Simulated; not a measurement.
# NbGa2 (built on the sites of a database entry of NbB2): phonon inputs changed

Aim: a phonon run on NbGa2 (built on the sites of a database entry of NbB2) at the usual settings, then tests of other inputs against it.

Calculated with an electronic-structure code; DFT PBE+D3(BJ), scalar-relativistic, plane waves, PAW.

The structure was built from a prototype and need not be the compound's stable phase.

### Step 1. The structure

The structure is hexagonal, space group P6/mmm (No. 191). Conventional cell: a = 4.435 Å, b = 4.435 Å, c = 2.761 Å, α = 90.00°, β = 90.00°, γ = 120.00°. Nearest to Nb lie 2 Nb at 2.76 Å and 12 Ga at 2.91 Å. Nearest to Ga lie 5 Ga at 2.56 to 2.76 Å and 6 Nb at 2.91 Å. Farther neighbours are not listed.

### Step 2. Linear response at the zone centre

The cell comes from relaxations at this level that are not shown. The zone centre comes first: it holds the modes that light can see, as far as symmetry allows. No field response is asked, since the mesh shows no gap.

Input file input.yaml:

```yaml
crystal:
  lattice:
    - [4.4348098941, 0.0, 0.0]
    - [-2.2174049471, 3.8406580293, 0.0]
    - [0.0, 0.0, 2.7610517941]
  atoms:
    - { symbol: Nb, position: [0.0, 0.0, 0.0] }
    - { symbol: Ga, position: [0.3333333333, 0.6666666667, 0.5] }
    - { symbol: Ga, position: [0.6666666667, 0.3333333333, 0.5] }
kpoints:
  mp_grid: { grid: [12, 12, 16] }
hamiltonian:
  xc: pbe
  dispersion: d3bj
scf:
  occupations: { method: methfessel_paxton, width: 0.2 }
output:
  eigenvalues: true
phonons:
  method: dfpt
```

On the command line:

```console
$ dft run input.yaml --threads 8 --pin off --max-ram 14336MiB --backend cpu --events-out ev --progress --plain --runs-dir out
```

Numbers of over 12 decimals in the logs are rounded to 6 here.

The program printed:

```text
zone centre: on kpoints.mp_grid the ground state, and the responses unless they are solved on pairs of k-points, stand on 387 of the mesh's 2304 k-points, reduced under 4 symmetry operations, with k and −k counted as one. Each operation leaves every solved displacement unchanged or reverses it
Engine: dft, aarch64-unknown-linux-gnu
Pseudopotentials: kind: paw
Pseudopotential: Nb, paw, valence charge 13, recommended cutoff 420 eV (normal), Nb.paw
Pseudopotential: Ga, paw, valence charge 13, recommended cutoff 420 eV (normal), Ga.paw
Functional definition: PBE
  parameter kappa = 0.804
  parameter beta = 0.066725
  exchange = pbe_x(kappa = kappa, mu = beta*pi^2/3)
  correlation = pbe_c(beta = beta)
Crystal: 3 atoms, lattice volume = 47.028 Å³
Basis set: ecut = 420 eV, 939 PW (Γ), exchange–correlation on 60×60×40 points (8 copies of the dense FFT grid, shifted against one another)
Bands: 24, of which v1, the nominal top of the filled ones, is band 20 counted from 1 (19 counted from 0)
Symmetry: 24 space group operations
k-points: 387 of 2304 (irreducible under 4 space group operations, time reversal used)
Non-local potential: Nb, projectors of the file, l = 0: 3, l = 1: 2, l = 2: 2, l = 3: 1
Non-local potential: Ga, projectors of the file, l = 0: 2, l = 1: 2, l = 2: 3, l = 3: 1
PAW form: soft (Blöchl's): semilocal exchange-correlation on the pseudo side does not see the compensation charge
PAW one-centre angular grid: Nb, 590 points (default); XC on 64 Gauss nodes
PAW one-centre angular grid: Ga, 590 points (default); XC on 64 Gauss nodes
Initial density: superposition of atomic densities (neutral atoms: chi_scale 0, normalization atom), corrected by the library's trained network
Initial wavefunctions: pseudopotential atomic-orbital guess
Functional: x = pbe(κ = 0.804, μ = 0.219515), c = pbe(β = 0.066725)
SCF iter   1: F=—  HF=-12120.169184 eV  |F-HF|=—  |Δ(HF+E_count)|=         —  Δρ=8.68e-3  dr2=4.72e-2  ethr=1.77e-3  ⟨swp⟩=5.1  Hψ=36672  notcnv=0
preconditioner: auto → none  [metal: Δε(μ)=0.014 eV  Ē_g=16.864 eV  σ=0.200 eV  W_gap=0.06  n_scr=8 (ndim 8)  ℏωp=32.9 eV  f_vac=0.000  D(μ)=1.25/eV (n_scr^D=6)  sad-step TF]
SCF iter   2: F=—  HF=-12120.160953 eV  |F-HF|=—  |Δ(HF+E_count)|=   8.23e-3  S|Δr|=    0.00e0  Δρ=5.13e-3  dr2=1.87e-2  ethr=1.21e-4  ⟨swp⟩=1.0  Hψ=12384  notcnv=0
SCF iter   3: F=—  HF=-12120.156362 eV  |F-HF|=—  |Δ(HF+E_count)|=   4.59e-3  S|Δr|=    0.00e0  Δρ=1.19e-3  dr2=3.83e-4  ethr=4.79e-5  ⟨swp⟩=2.4  Hψ=16579  notcnv=0  defer=1
SCF iter   4: F=—  HF=-12120.155987 eV  |F-HF|=—  |Δ(HF+E_count)|=   3.74e-4  S|Δr|=    0.00e0  Δρ=4.64e-4  dr2=4.51e-5  ethr=9.82e-7  ⟨swp⟩=2.0  Hψ=15259  notcnv=0  defer=1
SCF iter   5: F=—  HF=-12120.155970 eV  |F-HF|=—  |Δ(HF+E_count)|=   1.73e-5  S|Δr|=    0.00e0  Δρ=1.05e-4  dr2=2.63e-6  ethr=1.16e-7  ⟨swp⟩=2.0  Hψ=14231  notcnv=0  defer=1
SCF iter   6: F=—  HF=-12120.155972 eV  |F-HF|=—  |Δ(HF+E_count)|=   2.51e-6  S|Δr|=    0.00e0  Δρ=1.85e-5  dr2=6.37e-8  ethr=6.75e-9  ⟨swp⟩=3.0  Hψ=17024  notcnv=0
SCF iter   7: F=—  HF=-12120.155972 eV  |F-HF|=—  |Δ(HF+E_count)|=   4.80e-8  S|Δr|=    0.00e0  Δρ=1.50e-6  dr2=3.83e-10  ethr=1.63e-10  ⟨swp⟩=2.6  Hψ=15685  notcnv=0
SCF iter   8: F=-12120.155972 eV  HF=-12120.155972 eV  |F-HF|=0.00e0  |Δ(HF+E_count)|=  2.15e-10  S|Δr|=    0.00e0  Δρ=1.29e-7  dr2=3.32e-12  ethr=1.00e-12  ⟨swp⟩=4.3  Hψ=44278  notcnv=0
SCF 1 converged in 8 iterations: F = -12120.155972 eV  dr2 = 3.32e-12
  greatest PAW one-centre occupation: 0.998 electrons in one spin orbital (limit 2), on the Nb atom at site 0 (counted from 0), in its partial waves of l = 0
DFPT response loops at Γ: preconditioner auto → Kerker (q_TF=auto, 2.644 Å⁻¹) (partly filled bands, converged f_vac=0.000); β = 1.00, the filter's whole step (`scf.mixing.beta` (0.50) is not read by the response loops under this deck's `scf.mixing.preconditioner`; to damp them name `kerker` or `kerker_dos`, under which they read `scf.mixing.beta`, and type it under 1.00, their step now; both keys bind the ground state too); Broyden in place of MSR1
SCF converged after 8 iterations
Stability not checked: this state was not tested for a lower state beside it, because cold or Methfessel-Paxton smearing, or corrected tetrahedra, fill the levels in a way that the test cannot read (fill_not_monotonic; see scf.lower_state_search)
Free energy (F): -12120.155972 eV
Harris-Foulkes:  -12120.155972 eV  (|F-HF|=0.00e0)
Internal energy: -12120.159324 eV  (E = F + TS)
E sigma→0 (E₀):  -12120.156810 eV
Entropy (-TS):   0.003352 eV (1.117 meV/atom)
Fermi energy:    15.350584 eV
Step filling:    the computed levels leave a gap of 0.0000 eV = 0.0 smearing widths at the electron count; against every level under it full and every level over it empty, smearing changes F+E_penalty+E_count by +1.130 meV and its σ→0 estimate by +0.292 meV
--- Per-component energies (eV) ---
  E_band       = -36.984854
  E_kinetic    = 629.782051
  E_local      = -3917.339954  (includes V_loc(G=0)·N_el)
  E_nonlocal   = 968.479970
  E_hartree    = 1770.712553
  E_xc         = -315.848035
  E_vxc        = -331.972599  (∫ρ·V_xc dr)
  E_paw        = -7049.743689  (= ΣΔE_a)
  E_vpaw       = -927.359086  (= ΣTr[D̂ρ^β])
  E_aug_tail   = -0.000254  (compensation charges beyond the density's cutoff)
  E_ewald      = -4204.681622
  E_disp       = -1.520343  (pairwise vdW)
  E_smearing   = 0.003352  (= −TS)
  E_closure    = -0.000000  (closes the sum)
  Σ components = -12120.155972   (vs F -12120.155972, Δ=0.00e0)
--- Band table (eV; the first three rows and the last of 387) ---
  k-point 0: bands = [... 16 lower, 11.4003, 12.9188, 13.0190, 17.0636, 17.0636, 18.2252, 18.2252, 20.6496]
  k-point 1: bands = [... 16 lower, 11.4790, 13.0741, 13.0859, 16.6040, 16.6040, 18.6784, 18.6784, 20.5990]
  k-point 2: bands = [... 16 lower, 11.7132, 13.2880, 13.4979, 15.8397, 15.8397, 19.4414, 19.4414, 20.2036]
  k-point 386: bands = [... 16 lower, 11.7211, 12.7384, 13.4411, 16.2208, 16.5285, 16.9509, 18.3027, 18.4466]
--- Phonons (Γ-DFPT): 4 representative perturbations + reference, on 387 of 2304 k-points (Σ response iterations 12) ---
  k mesh reduced under 4 symmetry operations, with k and −k counted as one. Each operation leaves every solved displacement unchanged or reverses it
  ASR residual: 5.532e-5 → 0.000e0 eV/Å²; symmetrization residual: 6.029e-6 eV/Å²
  pairwise dispersion correction: d3bj (s6 = 1.0, s8 = 0.7875, a1 = 0.4289, a2_bohr = 4.4407), with the weights of each atom's references fixed at the reference crystal's, and the forces and stress that the weights' published response gives there kept as a pressure on the atom's counted neighbours (hamiltonian.dispersion)
  ASR residual per site (eV/Å²): 5.53e-5 2.41e-5 2.41e-5
  Γ frequencies (cm⁻¹): 0.00 0.00 0.00 83.13 133.72 164.52 164.52 226.07 226.07
  non-analytic LO–TO correction: not included (Born effective charges unavailable; polar crystals: no LO–TO splitting at Γ)
```

Elapsed: 54 s, on 8 threads of Arm Neoverse N1, shared host; peak memory 1.7 GiB.

This step gave:

```
volume per atom                                         : 15.68 Å³
gap on the k-mesh                                       : 0 eV
sum-rule residual before enforcement                    : 5.53e-5 eV/Å²
point group                                             : 6/mmm
highest optical mode at the zone centre (no LO-TO term) : 226.1 cm⁻¹
lowest optical zone-centre mode                         : 83.13 cm⁻¹
```

Patterns of degenerate modes are one choice out of their space. Modes at Γ, with each element's share of the kinetic energy:

```tsv
mode	frequency (cm⁻¹)	symmetry	Nb %	Ga %
1	0.0	acoustic	40	60
2	0.0	acoustic	40	60
3	0.0	acoustic	40	60
4	83.1	B1g	0	100
5	133.7	A2u	60	40
6	164.5	E1u	60	40
7	164.5	E1u	60	40
8	226.1	E2g	0	100
9	226.1	E2g	0	100
```

Displacements in mode 4 (83.1 cm⁻¹), the largest set to 1:
```
Nb1  0.00  0.00  0.00
Ga2  0.00  0.00 -1.00
Ga3  0.00  0.00  1.00
```

Displacements in mode 9 (226.1 cm⁻¹), the largest set to 1:
```
Nb1  0.00  0.00  0.00
Ga2 -0.37  1.00  0.00
Ga3  0.37 -1.00  0.00
```

Before it was imposed, the acoustic sum rule was missed by 5.5e-5 eV/Å². Small misses are needed for a sound result but don't prove that mesh and cutoff are converged. The lowest optical mode is real, 83.1 cm⁻¹.

### Step 3. The dispersion

Stability and thermal properties need the whole zone. Linear response on a 3×3×4 q mesh gives force constants as far as a supercell of that size would.

input.yaml: that of step 2 with these lines changed.

```diff
@@ -20 +20,9 @@
   method: dfpt
+  qmesh: [3, 3, 4]
+  temperatures: { t_max: 1000, t_step: 50 }
+  qpath:
+    path:
+      - [[0.0, 0.0, 0.0], [0.5, 0.0, 0.0], [0.33333333, 0.33333333, 0.0], [0.0, 0.0, 0.0], [0.0, 0.0, 0.5], [0.5, 0.0, 0.5], [0.33333333, 0.33333333, 0.5], [0.0, 0.0, 0.5]]
+      - [[0.5, 0.0, 0.5], [0.5, 0.0, 0.0]]
+      - [[0.33333333, 0.33333333, 0.5], [0.33333333, 0.33333333, 0.0]]
+    npoints: 10
```

The program printed:

```text
[...]
Crystal: 3 atoms, lattice volume = 47.028 Å³
Basis set: ecut = 420 eV, 939 PW (Γ), exchange–correlation on 60×60×40 points (8 copies of the dense FFT grid, shifted against one another)
Bands: 24, of which v1, the nominal top of the filled ones, is band 20 counted from 1 (19 counted from 0)
Symmetry: 24 space group operations
k-points: 171 of 2304
[...]
SCF iter   1: F=—  HF=-12120.169180 eV  |F-HF|=—  |Δ(HF+E_count)|=         —  Δρ=8.68e-3  dr2=4.72e-2  ethr=1.77e-3  ⟨swp⟩=5.0  Hψ=16256  notcnv=0
[...]
SCF iter   8: F=-12120.155972 eV  HF=-12120.155972 eV  |F-HF|=0.00e0  |Δ(HF+E_count)|=  1.36e-10  S|Δr|=    0.00e0  Δρ=1.25e-7  dr2=2.88e-12  ethr=1.00e-12  ⟨swp⟩=4.4  Hψ=19121  notcnv=0
SCF 1 converged in 8 iterations: F = -12120.155972 eV  dr2 = 2.88e-12
[...]
phonons: the bands overlap, so this run is a metal and interpolates without the dipole-dipole term. If the crystal is really an insulator or semiconductor, its LO-TO splitting is missing
NSCF: frozen V_eff on 171 k-points
[...]
DFPT response loops at q = (0, 0, 0) (fractional): preconditioner auto → Kerker (q_TF=auto, 2.644 Å⁻¹) (partly filled bands, converged f_vac=0.000); β = 1.00, the filter's whole step (`scf.mixing.beta` (0.50) is not read by the response loops under this deck's `scf.mixing.preconditioner`; to damp them name `kerker` or `kerker_dos`, under which they read `scf.mixing.beta`, and type it under 1.00, their step now; both keys bind the ground state too); Broyden in place of MSR1
[...]
SCF converged after 8 iterations
[...]
Free energy (F): -12120.155972 eV
[...]
Internal energy: -12120.159324 eV  (E = F + TS)
E sigma→0 (E₀):  -12120.156810 eV
Entropy (-TS):   0.003352 eV (1.117 meV/atom)
Fermi energy:    15.350584 eV
[...]
--- Band table (eV; the first three rows and the last of 171) ---
  k-point 0: bands = [... 16 lower, 11.4003, 12.9188, 13.0190, 17.0636, 17.0636, 18.2252, 18.2252, 20.6496]
  k-point 1: bands = [... 16 lower, 11.4790, 13.0741, 13.0859, 16.6040, 16.6040, 18.6784, 18.6784, 20.5990]
  k-point 2: bands = [... 16 lower, 11.7132, 13.2880, 13.4979, 15.8397, 15.8397, 19.4414, 19.4414, 20.2036]
  k-point 170: bands = [... 16 lower, 12.3595, 12.3595, 13.9147, 16.1686, 16.9237, 16.9237, 17.4695, 17.4695]
--- Phonons (Γ-DFPT): 4 representative perturbations + reference (Σ response iterations 12) ---
  ASR residual: 3.895e-5 → 0.000e0 eV/Å²; symmetrization residual: 6.253e-6 eV/Å²
[...]
ASR residual per site (eV/Å²): 3.90e-5 2.48e-5 2.48e-5
  Γ frequencies (cm⁻¹): 0.00 0.00 0.00 83.13 133.72 164.52 164.52 226.07 226.07
--- Phonons (arbitrary-q DFPT): 9 irreducible q on the 3×3×4 mesh ---
  q = [0.0000, 0.0000, 0.0000] (star 1, of the zone-centre solve; hermiticity 1.58e-6, symmetrization 2.64e-10): 0.00 0.00 0.00 83.13 133.72 164.52 164.52 226.07 226.07
  q = [0.0000, 0.0000, 0.2500] (star 2, 4 solved perturbations in 1984 linear systems a pass and spin channel, the states on 688 of 2304 k-point pairs; hermiticity 9.07e-7, symmetrization 8.14e-10): 93.53 93.53 112.44 143.98 164.91 164.91 202.40 218.43 218.43
[...]
q = [0.0000, 0.3333, 0.0000] (star 6, 6 solved perturbations on 702 of 2304 k-point pairs; hermiticity 1.77e-6, symmetrization 2.49e-10): 43.49 75.47 87.01 118.83 127.73 137.83 139.77 224.28 243.62
[...]
sum rule: each row above includes the acoustic sum rule's correction from the zone centre's row sums; it moved no ω² by more than (0.34 cm⁻¹)²
  mesh force constants: q→R imaginary residual 0.00e0; ASR residual 3.895e-5 → 0.000e0 eV/Å²; symmetrization residual 1.776e-14 eV/Å²
  interpolated dispersion: 93 rows × 9 modes
  density of states and harmonic sums: on the 18×18×24 q-mesh, interpolated from the force constants of a 3×3×4 supercell (no non-analytic term)
  largest difference from the sums on the solved wave vectors: F 2.01e-2 eV, S 2.73e-5 and C_V 7.15e-6 eV/K
  zero-point energy: 0.087276 eV/cell   skipped modes (ω ≤ 0): 3   left out of the sums: 4.29e-5 of the cell's modes: C_V's classical limit lies that fraction below 3 k_B per atom; for a crystal, a wire or a layer, F and S can be off by more, and a phonons.interpolated_qmesh denser along its periods is the remedy for the sampling
```

It took 14 min on 8 threads; peak memory 3.7 GiB; 1.8 h of CPU time.

Numbers from this step:

| Quantity | Value |
| --- | --- |
| sum-rule residual before enforcement | 3.90e-5 eV/Å² |
| lowest frequency on the path | 0 cm⁻¹ |
| highest frequency on the path or at a solved wavevector | 270.6 cm⁻¹ |
| mean frequency | 156.4 cm⁻¹ |
| Debye temperature (second moment) | 309 K |
| logarithmic mean frequency | 145.2 cm⁻¹ |
| lowest mode on the q mesh (acoustic modes at Γ apart) | 43.49 cm⁻¹ |
| zero-point energy per atom | 29.09 meV |
| heat capacity at 300 K | 23.68 J/(mol atoms K) |
| vibrational entropy at 300 K | 34.62 J/(mol atoms K) |

Frequencies (cm⁻¹) solved at each irreducible wavevector; negative means imaginary. Frequencies by wavevector, by row:

```tsv
q in reciprocal lattice units	star	mode 1	mode 2	mode 3	mode 4	mode 5	mode 6	mode 7	mode 8	mode 9
0 0 0	1	0	0	0	83.1	133.7	164.5	164.5	226.1	226.1
0 0 0.25	2	93.5	93.5	112.4	144	164.9	164.9	202.4	218.4	218.4
0 0 -0.5	1	130.6	130.6	142.7	186.6	189.3	189.3	221.4	221.4	222
0 0.3333 0	6	43.5	75.5	87	118.8	127.7	137.8	139.8	224.3	243.6
0 0.3333 0.25	12	86.8	89.3	120.9	131.8	144.4	179.1	196.6	225.6	236.3
0 0.3333 -0.5	6	102.7	112.1	145.1	159.4	160.5	204.7	225.9	231.5	250.4
0.3333 0.3333 0	2	70.3	89.1	89.1	129.2	129.2	135.6	204.7	204.7	229.6
0.3333 0.3333 0.25	4	93.1	95.9	95.9	156.5	156.5	191.6	202.7	202.7	238.8
0.3333 0.3333 -0.5	2	94	94	106.6	184.2	184.2	206.5	213.2	213.2	270.6
```

Symmetry leaves 9 wavevectors to solve. The lowest mode among them, the acoustic zeros apart, lies at q = (0, 0.333, 0) and is real, 43.5 cm⁻¹.

(Part 1 of 2 ends here.)

[Logs are printed without paths, hosts, clocks, repeated set-up lines and the standing remarks that a program may print on its own settings, such as how far it seeks lower states.]

[Hosts, paths, dates, database ids (printed as entryN), source tags and the programs' standing remarks are cut or masked in the printed files.]
